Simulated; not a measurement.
# Gaps and decay in CdSe/CdS stacks, part 4 of 5

How do the layer thicknesses change the gap of CdSe/CdS? The crystals are CdSe zinc blende(111) and CdS zinc blende(111), on a common net of side 4.384 Å (+0.0 % and +4.4 % against typed lattice constants near PBE's). Layer spacings come from each crystal relaxed along the normal on that net, and the joins take bond lengths estimated from both crystals. The stacks are then relaxed. The first steps treat the bulk crystals alone. r2SCAN has lattice constants of its own, so the true strain differs.

r2SCAN DFT, plane waves, PAW files (the session's first sound run).

So far. Step 8 (Minibands and complex bands along the stacking, atomic …): At the listed wavevectors the last open channel is at -0.00 eV and the next at +1.14 eV on the grid. At +0.54 eV, the grid energy nearest the filling level (the middle of the gap on the SCF mesh), the slowest state at the listed wavevectors decays with κ = 0.101 Å⁻¹, its amplitude falling by e over 10.0 Å. Step 9 (Relaxation, stack CdSe 4 / CdS 2, atomic layers of each …): The largest force component on a free atom ends at 0.011 eV/Å.

### Step 10. Band edges of the superlattice, atomic layers of each crystal 4×2

Another period, with its own band edges.

input.yaml reads:

```yaml
crystal:
  lattice:
    - [4.384, 0.0, 0.0]
    - [-2.192, 3.7966553702, 0.0]
    - [0.0, 0.0, 10.2508962927]
  atoms:
    - { symbol: Se, position: [0.0, 0.0, -0.0002733788] }
    - { symbol: Cd, position: [0.3333333333, 0.6666666667, 0.0818986341] }
    - { symbol: Se, position: [0.3333333333, 0.6666666667, 0.3414592073] }
    - { symbol: Cd, position: [0.6666666667, 0.3333333333, 0.4240257742] }
    - { symbol: S, position: [0.6666666667, 0.3333333333, 0.6730205606] }
    - { symbol: Cd, position: [0.0, 0.0, 0.739981317] }
kpoints:
  mp_grid: { grid: [6, 6, 2] }
  band_path: { path: [VBM, CBM], npoints: 24 }
scf:
  occupations: { method: fixed }
  max_iter: 120
hamiltonian:
  xc: r2scan
output:
  eigenvalues: true
  write_potential: true
  write_density: true
  volumetric_format: npy
```

On the command line:

```sh
> dft run input.yaml --threads 4 --pin off --max-ram 10240MiB --backend cpu --events-out ev --progress --plain --runs-dir out
```

Numbers of over 12 decimals in the logs are rounded to 6 here.

The log of the run:

```text
[...]
Crystal: 6 atoms, lattice volume = 170.621 Å³
Basis set: ecut = 500 eV, 4291 PW (Γ), exchange–correlation on 128×128×300 points (64 copies of the dense FFT grid, shifted against one another)
Bands: 59, of which v1, the nominal top of the filled ones, is band 49 counted from 1 (48 counted from 0)
Symmetry: 6 space group operations
[...]
k-points: 14 of 72 (time reversal used)
[...]
SCF iter   1: F=—  HF=-36671.152313 eV  |F-HF|=—  |Δ(HF+E_count)|=         —  Δρ=5.38e-3  dr2=2.99e-2  dr2_τ=4.49e-2  ethr=1.77e-3  ⟨swp⟩=5.0  Hψ=2468  notcnv=0  defer=109
[...]
SCF iter   8: F=-36671.177898 eV  HF=-36671.177898 eV  |F-HF|=9.97e-10  |Δ(HF+E_count)|=   4.53e-8  Δρ=1.63e-6  dr2=6.24e-9  dr2_τ=4.54e-10  ethr=1.02e-10  ⟨swp⟩=10.0  Hψ=2917  notcnv=0
SCF 1 converged in 8 iterations: F = -36671.177898 eV  dr2 = 6.24e-9
[...]
SCF converged after 8 iterations
Free energy (F): -36671.177898 eV
[...]
Internal energy: -36671.177898 eV  (E = F + TS)
E sigma→0 (E₀):  -36671.177898 eV
Fermi energy:    6.381123 eV
[...]
--- Band table (eV; the first three rows and the last of 14) ---
  k-point 0: bands = [... 45 lower, 5.8445, 6.3131, 6.3131, 6.3811, 7.3996, 9.0027, 9.1661, 12.8080, ... 6 higher]
  k-point 1: bands = [... 45 lower, 5.9922, 5.9922, 6.2041, 6.2041, 8.4884, 8.6279, 9.0624, 12.5855, ... 6 higher]
  k-point 2: bands = [... 45 lower, 5.2198, 5.6885, 6.0598, 6.1931, 8.5907, 9.8243, 10.0550, 12.0758, ... 6 higher]
  k-point 13: bands = [... 45 lower, 4.2368, 4.8411, 5.0101, 5.0302, 11.1336, 11.2805, 11.4305, 11.9794, ... 6 higher]
```

Run time: 35 s. Hardware: 4 threads of Arm Neoverse V1, shared host; peak memory 0.88 GiB.

This step gave:

* gap on the k-mesh: 1.019 eV
* gap on path: 1.018 eV, by band count; negative where bands overlap
* edge places on path: 0, 0.01724 1/A along the path

Electronic bands along the path, in eV, zero at the Fermi level (highest filled level under fixed occupations); v1 is the highest filled band, c1 the lowest empty one:

| point | v4 | v3 | v2 | v1 | c1 | c2 | c3 | c4 |
| --- | --- | --- | --- | --- | --- | --- | --- | --- |
| VBM | -0.54 | -0.08 | -0.07 | 0.00 | 1.03 | 2.63 | 2.79 | 6.42 |
| halfway | -0.54 | -0.07 | -0.07 | 0.00 | 1.02 | 2.62 | 2.79 | 6.43 |
| CBM | -0.54 | -0.07 | -0.07 | 0.00 | 1.02 | 2.62 | 2.79 | 6.43 |

The searched edges give 1.02 eV, as on the mesh.

For the gap on the k-mesh, step 7 gave 1.12 eV; this run, with 6 atoms and atomic layers of each crystal 4×2, gives 1.02 eV.

### Step 11. Minibands and complex bands along the stacking, atomic layers of each crystal 4×2

This step: r2SCAN DFT, plane waves, PAW files; complex bands by layer matching along the plane's normal.

The whole cell is now the period, so open channels are minibands and Im kz is the decay through the stack.

Changes to input.yaml since step 10:

```diff
@@ -14,3 +14,2 @@
   mp_grid: { grid: [6, 6, 2] }
-  band_path: { path: [VBM, CBM], npoints: 24 }
 scf:
@@ -22,4 +21,6 @@
   eigenvalues: true
-  write_potential: true
-  write_density: true
-  volumetric_format: npy
+  transmission:
+    leads: [[0, 0]]
+    kpoints: [[0.0, 0.0], [0.5, 0.0]]
+    e_range: [-1.5, 2.52]
+    de: 0.06
```

The log of the run:

```text
[...]
Crystal: 6 atoms, lattice volume = 170.621 Å³
Basis set: ecut = 500 eV, 4291 PW (Γ), exchange–correlation on 128×128×300 points (64 copies of the dense FFT grid, shifted against one another)
Bands: 59, of which v1, the nominal top of the filled ones, is band 49 counted from 1 (48 counted from 0)
Symmetry: 6 space group operations
[...]
k-points: 14 of 72 (time reversal used)
[...]
SCF iter   1: F=—  HF=-36671.152313 eV  |F-HF|=—  |Δ(HF+E_count)|=         —  Δρ=5.38e-3  dr2=2.99e-2  dr2_τ=4.49e-2  ethr=1.77e-3  ⟨swp⟩=5.0  Hψ=2468  notcnv=0  defer=109
[...]
SCF iter   8: F=-36671.177898 eV  HF=-36671.177898 eV  |F-HF|=9.97e-10  |Δ(HF+E_count)|=   4.53e-8  Δρ=1.63e-6  dr2=6.24e-9  dr2_τ=4.54e-10  ethr=1.02e-10  ⟨swp⟩=10.0  Hψ=2917  notcnv=0
SCF 1 converged in 8 iterations: F = -36671.177898 eV  dr2 = 6.24e-9
[...]
transmission: 14 of 28 steps passed
transmission: 28 of 28 steps passed
SCF converged after 8 iterations
Free energy (F): -36671.177898 eV
[...]
Internal energy: -36671.177898 eV  (E = F + TS)
E sigma→0 (E₀):  -36671.177898 eV
Fermi energy:    6.381123 eV
[...]
--- Band table (eV; the first three rows and the last of 14) ---
  k-point 0: bands = [... 45 lower, 5.8445, 6.3131, 6.3131, 6.3811, 7.3996, 9.0027, 9.1661, 12.8080, ... 6 higher]
  k-point 1: bands = [... 45 lower, 5.9922, 5.9922, 6.2041, 6.2041, 8.4884, 8.6279, 9.0624, 12.5855, ... 6 higher]
  k-point 2: bands = [... 45 lower, 5.2198, 5.6885, 6.0598, 6.1931, 8.5907, 9.8243, 10.0550, 12.0758, ... 6 higher]
  k-point 13: bands = [... 45 lower, 4.2368, 4.8411, 5.0101, 5.0302, 11.1336, 11.2805, 11.4305, 11.9794, ... 6 higher]
--- Transmission ---
  basis      : 163 plane waves across, 14 finite elements along
  points     : 2, as listed
[...]
crystal 0  : S1Cd3Se2, at the sites [0, 0], period 10.2509 Å: whole cells are its period
[...]
channels       : 0.000000e0 a spin
[...]
slowest decay  : 0.0842 /Å at (0.0000, 0.0000)
```

It took 20 s on 4 threads; peak memory 1.1 GiB; 78 s of CPU time.

Numbers from this step:

* decay constant at the filling level, zone centre: 0.08423 Å⁻¹
* decay constant at the filling level, slowest listed point: 0.0842 Å⁻¹

Lower lead, k parallel (0, 0); values up to 1.5 1/Å, a degenerate pair printed once or twice; energies at which all values exceed this have no row. The Im kz of the slowest decaying states by energy, zero at the highest filled level on the SCF mesh:

| energy (eV) | decay 1 (Å⁻¹) | decay 2 (Å⁻¹) | decay 3 (Å⁻¹) | decay 4 (Å⁻¹) |
| --- | --- | --- | --- | --- |
| -1.50 | 0.0109 | 0.517 | 1.15 | 1.21 |
| -1.32 | 0.437 | 1.16 | 1.19 | 1.44 |
| -1.20 | 0.366 | 1.17 | 1.17 | 1.42 |
| -1.02 | 0.160 | 1.15 | 1.18 | 1.39 |
| -0.84 | 0.185 | 1.13 | 1.20 | 1.36 |
| -0.72 | 0.187 | 1.11 | 1.21 | 1.35 |
| -0.54 | 0.0318 | 1.09 | 1.23 | 1.32 |
| -0.36 | 0.0675 | 1.06 | 1.25 | 1.30 |
| -0.24 | 0.0928 | 1.05 | 1.27 | 1.28 |
| -0.06 | 0.0621 | 1.02 | 1.26 | 1.31 |
| 0.00 | 0.00136 | 0.173 | 1.01 | 1.26 |
| 0.12 | 0.0538 | 0.272 | 0.991 | 1.24 |
| 0.24 | 0.0711 | 0.333 | 0.971 | 1.23 |
| 0.42 | 0.0829 | 0.396 | 0.940 | 1.21 |
| 0.60 | 0.0834 | 0.442 | 0.907 | 1.19 |
| 0.78 | 0.0723 | 0.476 | 0.872 | 1.17 |
| 0.90 | 0.0551 | 0.494 | 0.847 | 1.16 |
| 1.08 | 0.517 | 0.809 | 1.14 | 1.42 |
| 1.26 | 0.535 | 0.768 | 1.13 | 1.44 |
| 1.38 | 0.545 | 0.739 | 1.11 | 1.44 |
| 1.56 | 0.557 | 0.694 | 1.10 | 1.43 |
| 1.74 | 0.567 | 0.645 | 1.08 | 1.43 |
| 1.86 | 0.572 | 0.609 | 1.07 | 1.43 |
| 2.04 | 0.550 | 0.577 | 1.05 | 1.42 |
| 2.22 | 0.0157 | 0.480 | 0.581 | 1.03 |
| 2.34 | 0.423 | 0.582 | 1.02 | 1.41 |
| 2.52 | 0.301 | 0.583 | 1.00 | 1.41 |

Lower lead, k parallel (0, 0). Table of Re kz of states that move upwards by energy, zero at the highest filled level on the SCF mesh:

| energy (eV) | channel 1 (Å⁻¹) | channel 2 (Å⁻¹) | channel 3 (Å⁻¹) |
| --- | --- | --- | --- |
| -1.50 | - | - | - |
| -1.38 | -0.295 | - | - |
| -1.20 | -0.262 | - | - |
| -1.08 | -0.242 | - | - |
| -0.96 | -0.221 | -0.110 | -0.110 |
| -0.78 | -0.191 | - | - |
| -0.66 | -0.170 | - | - |
| -0.54 | -0.148 | - | - |
| -0.42 | -0.126 | 0.224 | 0.224 |
| -0.24 | -0.0892 | - | - |
| -0.12 | -0.167 | -0.167 | -0.0601 |
| 0.00 | - | - | - |
| 0.18 | - | - | - |
| 0.30 | - | - | - |
| 0.42 | - | - | - |
| 0.60 | - | - | - |
| 0.72 | - | - | - |
| 0.84 | - | - | - |
| 1.02 | 0.00677 | - | - |
| 1.14 | 0.0636 | - | - |
| 1.26 | 0.0950 | - | - |
| 1.44 | 0.136 | - | - |
| 1.56 | 0.162 | - | - |
| 1.68 | 0.189 | - | - |
| 1.80 | 0.216 | - | - |
| 1.98 | 0.259 | - | - |
| 2.10 | 0.298 | - | - |
| 2.22 | - | - | - |
| 2.40 | -0.237 | - | - |
| 2.52 | -0.175 | - | - |

Lower lead, k parallel (0.5, 0); values up to 1.5 1/Å, a degenerate pair printed once or twice; energies at which all values exceed this have no row. Im kz of the slowest decaying states against energy, zero at the highest filled level on the SCF mesh:

| energy (eV) | decay 1 (Å⁻¹) | decay 2 (Å⁻¹) | decay 3 (Å⁻¹) | decay 4 (Å⁻¹) |
| --- | --- | --- | --- | --- |
| -1.5000 | 0.162 | 1.33 | 1.40 | - |
| -1.2600 | 0.233 | 1.24 | 1.37 | 1.40 |
| -1.0200 | 0.0535 | 0.275 | 1.19 | 1.39 |
| -0.7800 | 0.304 | 1.15 | 1.39 | 1.40 |
| -0.4800 | 0.112 | 0.268 | 0.330 | 1.09 |
| -0.2400 | 0.168 | 0.344 | 0.345 | 1.05 |
| 0.0000 | 0.201 | 0.354 | 0.399 | 1.02 |
| 0.2400 | 0.223 | 0.361 | 0.438 | 0.977 |
| 0.4800 | 0.237 | 0.365 | 0.469 | 0.939 |
| 0.7200 | 0.246 | 0.366 | 0.493 | 0.900 |
| 1.0200 | 0.251 | 0.364 | 0.517 | 0.852 |
| 1.2600 | 0.250 | 0.360 | 0.531 | 0.812 |
| 1.5000 | 0.244 | 0.354 | 0.542 | 0.771 |
| 1.7400 | 0.235 | 0.345 | 0.550 | 0.729 |
| 1.9800 | 0.221 | 0.334 | 0.556 | 0.685 |
| 2.2200 | 0.201 | 0.320 | 0.559 | 0.638 |
| 2.5200 | 0.165 | 0.297 | 0.560 | 0.575 |

At the listed wavevectors the last open channel is at -0.06 eV and the next at +1.02 eV on the grid. At +0.48 eV, the grid energy nearest the filling level (the middle of the gap on the SCF mesh), the slowest state at the listed wavevectors decays with κ = 0.0842 Å⁻¹, its amplitude falling by e over 12 Å.

### Step 12. Relaxation, stack CdSe 8 / CdS 4, atomic layers of each crystal 8×4

This step: r2SCAN DFT, plane waves, PAW files.

System of this step: CdSe (8) / CdS (4). The cell holds 12 atoms: 4 Se, 6 Cd and 2 S. Its edges and angles: a = 4.384 Å, b = 4.384 Å, c = 20.502 Å, α = 90.0°, β = 90.0°, γ = 120.0°. Regions: 0: CdSe, 8 atoms (4 Se and 4 Cd); 1: CdS, 4 atoms (2 S and 2 Cd). The structure's axis is c.

The stack is relaxed at a fixed cell, since the spacings at the joins were only estimated. The total length stays as laid.

input.yaml reads:

```yaml
crystal:
  lattice:
    - [4.384, 0.0, 0.0]
    - [-2.192, 3.7966553702, 0.0]
    - [0.0, 0.0, 20.5017925853]
  atoms:
    - { symbol: Se, position: [0.0, 0.0, 0.0] }
    - { symbol: Cd, position: [0.3333333333, 0.6666666667, 0.0413577169] }
    - { symbol: Se, position: [0.3333333333, 0.6666666667, 0.1710997799] }
    - { symbol: Cd, position: [0.6666666667, 0.3333333333, 0.2124574969] }
    - { symbol: Se, position: [0.6666666667, 0.3333333333, 0.3421995599] }
    - { symbol: Cd, position: [0.0, 0.0, 0.3835572768] }
    - { symbol: Se, position: [0.0, 0.0, 0.5132993398] }
    - { symbol: Cd, position: [0.3333333333, 0.6666666667, 0.5546570568] }
    - { symbol: S, position: [0.3333333333, 0.6666666667, 0.6783063112] }
    - { symbol: Cd, position: [0.6666666667, 0.3333333333, 0.711233872] }
    - { symbol: S, position: [0.6666666667, 0.3333333333, 0.8361067513] }
    - { symbol: Cd, position: [0.0, 0.0, 0.8690343121] }
kpoints:
  mp_grid: { grid: [6, 6, 2] }
scf:
  occupations: { method: fixed }
  max_iter: 120
hamiltonian:
  xc: r2scan
output:
  eigenvalues: false
  forces: true
relax:
  f_tol: 0.02
  max_steps: 40
```

The log of the run:

```text
[...]
Crystal: 12 atoms, lattice volume = 341.243 Å³
Basis set: ecut = 500 eV, 8553 PW (Γ), exchange–correlation on 128×128×600 points (64 copies of the dense FFT grid, shifted against one another)
Bands: 118, of which v1, the nominal top of the filled ones, is band 98 counted from 1 (97 counted from 0)
Symmetry: 6 space group operations
[...]
k-points: 14 of 72 (time reversal used)
[...]
- { symbol: Cd, position: [0.666667, 0.333333, 0.212030] }
    - { symbol: Se, position: [0.666667, 0.333333, 0.341879] }
    - { symbol: Cd, position: [0, 0, 0.383063] }
    - { symbol: Se, position: [0, 0, 0.512888] }
    - { symbol: Cd, position: [0.333333, 0.666667, 0.554176] }
    - { symbol: S, position: [0.333333, 0.666667, 0.678700] }
    - { symbol: Cd, position: [0.666667, 0.333333, 0.712042] }
    - { symbol: S, position: [0.666667, 0.333333, 0.836680] }
    - { symbol: Cd, position: [0, 0, 0.870036] }
[...]
[key lines of the parts left out:]
SCF converged after 2 iterations
Free energy (F): -73342.362474 eV
Fermi energy:    6.382908 eV
```

Elapsed: 77 s, on 4 threads; peak memory 1.9 GiB; 5.1 min of CPU time.

The steps of the relaxation:

| step | energy less that of the first step (eV) | largest force component (eV/Å) |
| --- | --- | --- |
| 1 | 0.0000 | 0.1048 |
| 2 | -0.0013 | 0.0836 |
| 3 | -0.0023 | 0.0095 |
| 4 | -0.0023 | 0.0095 |

The run keeps the 6 symmetry operations that it works with, so distortions that break them were not tested.

The atoms that moved most (Å):

| atom | dx | dy | dz | length |
| --- | --- | --- | --- | --- |
| Cd12 | 0.000 | 0.000 | 0.021 | 0.021 |
| Cd10 | 0.000 | 0.000 | 0.017 | 0.017 |
| S11 | 0.000 | 0.000 | 0.012 | 0.012 |
| Cd6 | 0.000 | 0.000 | -0.010 | 0.010 |
| Cd8 | 0.000 | 0.000 | -0.010 | 0.010 |
| Cd4 | 0.000 | 0.000 | -0.009 | 0.009 |
| Se7 | 0.000 | 0.000 | -0.008 | 0.008 |
| S9 | 0.000 | 0.000 | 0.008 | 0.008 |

The largest force component on a free atom ends at 0.0095 eV/Å.

### Step 13. Band edges of the superlattice, atomic layers of each crystal 8×4

Another period, with its own band edges.

input.yaml reads:

```yaml
crystal:
  lattice:
    - [4.384, 0.0, 0.0]
    - [-2.192, 3.7966553702, 0.0]
    - [0.0, 0.0, 20.5017925853]
  atoms:
    - { symbol: Se, position: [0.0, 0.0, -5.49704e-05] }
    - { symbol: Cd, position: [0.3333333333, 0.6666666667, 0.0410114254] }
    - { symbol: Se, position: [0.3333333333, 0.6666666667, 0.1708598183] }
    - { symbol: Cd, position: [0.6666666667, 0.3333333333, 0.2120296043] }
    - { symbol: Se, position: [0.6666666667, 0.3333333333, 0.3418791058] }
    - { symbol: Cd, position: [0.0, 0.0, 0.3830628523] }
    - { symbol: Se, position: [0.0, 0.0, 0.5128879729] }
    - { symbol: Cd, position: [0.3333333333, 0.6666666667, 0.5541758236] }
    - { symbol: S, position: [0.3333333333, 0.6666666667, 0.6787001599] }
    - { symbol: Cd, position: [0.6666666667, 0.3333333333, 0.7120422675] }
    - { symbol: S, position: [0.6666666667, 0.3333333333, 0.836679686] }
    - { symbol: Cd, position: [0.0, 0.0, 0.8700357279] }
kpoints:
  mp_grid: { grid: [6, 6, 2] }
  band_path: { path: [VBM, CBM], npoints: 24 }
scf:
  occupations: { method: fixed }
  max_iter: 120
hamiltonian:
  xc: r2scan
output:
  eigenvalues: true
  write_potential: true
  write_density: true
  volumetric_format: npy
```

The log of the run:

```text
[...]
Crystal: 12 atoms, lattice volume = 341.243 Å³
Basis set: ecut = 500 eV, 8553 PW (Γ), exchange–correlation on 128×128×600 points (64 copies of the dense FFT grid, shifted against one another)
Bands: 118, of which v1, the nominal top of the filled ones, is band 98 counted from 1 (97 counted from 0)
Symmetry: 6 space group operations
[...]
k-points: 14 of 72 (time reversal used)
[...]
--- Band table (eV; the first three rows and the last of 14) ---
  k-point 0: bands = [... 94 lower, 6.1640, 6.3468, 6.3468, 6.3829, 7.4020, 8.5477, 8.5731, 8.9464, ... 16 higher]
  k-point 1: bands = [... 94 lower, 6.1961, 6.1961, 6.3362, 6.3362, 7.8799, 7.9321, 8.8554, 8.9848, ... 16 higher]
  k-point 2: bands = [... 94 lower, 5.7464, 5.9954, 6.1511, 6.2014, 8.5917, 9.1884, 9.3610, 9.7762, ... 16 higher]
  k-point 13: bands = [... 94 lower, 5.1225, 5.1475, 5.1523, 5.1915, 10.9745, 10.9906, 11.0330, 11.1403, ... 16 higher]
[key lines of the parts left out:]
SCF converged after 8 iterations
Free energy (F): -73342.362474 eV
Fermi energy:    6.382900 eV
```

It took 3.3 min on 4 threads; peak memory 2.3 GiB.

The electronic bands at the labelled points (eV, zero at the Fermi level (highest filled level under fixed occupations); v1 is the highest filled band, c1 the lowest empty one):

| point | v4 | v3 | v2 | v1 | c1 | c2 | c3 | c4 |
| --- | --- | --- | --- | --- | --- | --- | --- | --- |
| VBM | -0.22 | -0.05 | -0.04 | 0.00 | 1.03 | 2.17 | 2.19 | 2.57 |
| halfway | -0.22 | -0.04 | -0.04 | 0.00 | 1.02 | 2.17 | 2.19 | 2.56 |
| CBM | -0.22 | -0.04 | -0.04 | 0.00 | 1.02 | 2.16 | 2.19 | 2.56 |

The searched edges give 1.02 eV, as on the mesh.

For the gap on the k-mesh, step 7 gave 1.12 eV; this run, with 12 atoms and atomic layers of each crystal 8×4, gives 1.02 eV.

### Step 14. Minibands and complex bands along the stacking, atomic layers of each crystal 8×4

This step: r2SCAN DFT, plane waves, PAW files; complex bands by layer matching along the plane's normal.

The whole cell is now the period, so open channels are minibands and Im kz is the decay through the stack.

Changes to input.yaml since step 13:

```diff
@@ -20,3 +20,2 @@
   mp_grid: { grid: [6, 6, 2] }
-  band_path: { path: [VBM, CBM], npoints: 24 }
 scf:
@@ -28,4 +27,6 @@
   eigenvalues: true
-  write_potential: true
-  write_density: true
-  volumetric_format: npy
+  transmission:
+    leads: [[0, 0]]
+    kpoints: [[0.0, 0.0], [0.5, 0.0]]
+    e_range: [-1.5, 2.52]
+    de: 0.06
```

The log of the run:

```text
[...]
Crystal: 12 atoms, lattice volume = 341.243 Å³
Basis set: ecut = 500 eV, 8553 PW (Γ), exchange–correlation on 128×128×600 points (64 copies of the dense FFT grid, shifted against one another)
Bands: 118, of which v1, the nominal top of the filled ones, is band 98 counted from 1 (97 counted from 0)
Symmetry: 6 space group operations
[...]
k-points: 14 of 72 (time reversal used)
[...]
k-point 13: bands = [... 94 lower, 5.1225, 5.1475, 5.1523, 5.1915, 10.9745, 10.9906, 11.0330, 11.1403, ... 16 higher]
--- Transmission ---
  basis      : 163 plane waves across, 28 finite elements along
  points     : 2, as listed
[...]
crystal 0  : S2Cd6Se4, at the sites [0, 0], period 20.5018 Å: whole cells are its period
[...]
channels       : 0.000000e0 a spin
[...]
slowest decay  : 0.0842 /Å at (0.0000, 0.0000)
[key lines of the parts left out:]
SCF converged after 8 iterations
Free energy (F): -73342.362474 eV
Fermi energy:    6.382900 eV
```

The job ended after 56 s (4 threads; peak memory 1.9 GiB).

At the listed wavevectors the last open channel is at -0.06 eV and the next at +1.02 eV on the grid. At +0.48 eV, the grid energy nearest the filling level (the middle of the gap on the SCF mesh), the slowest state at the listed wavevectors decays with κ = 0.0842 Å⁻¹, its amplitude falling by e over 12 Å.

(Part 4 of 5 ends here.)

[Logs are printed without paths, hosts, clocks, repeated set-up lines and the standing remarks that a program may print on its own settings, such as how far it seeks lower states.]

[Hosts, paths, dates, database ids (printed as entryN), source tags and the programs' standing remarks are cut or masked in the printed files.]
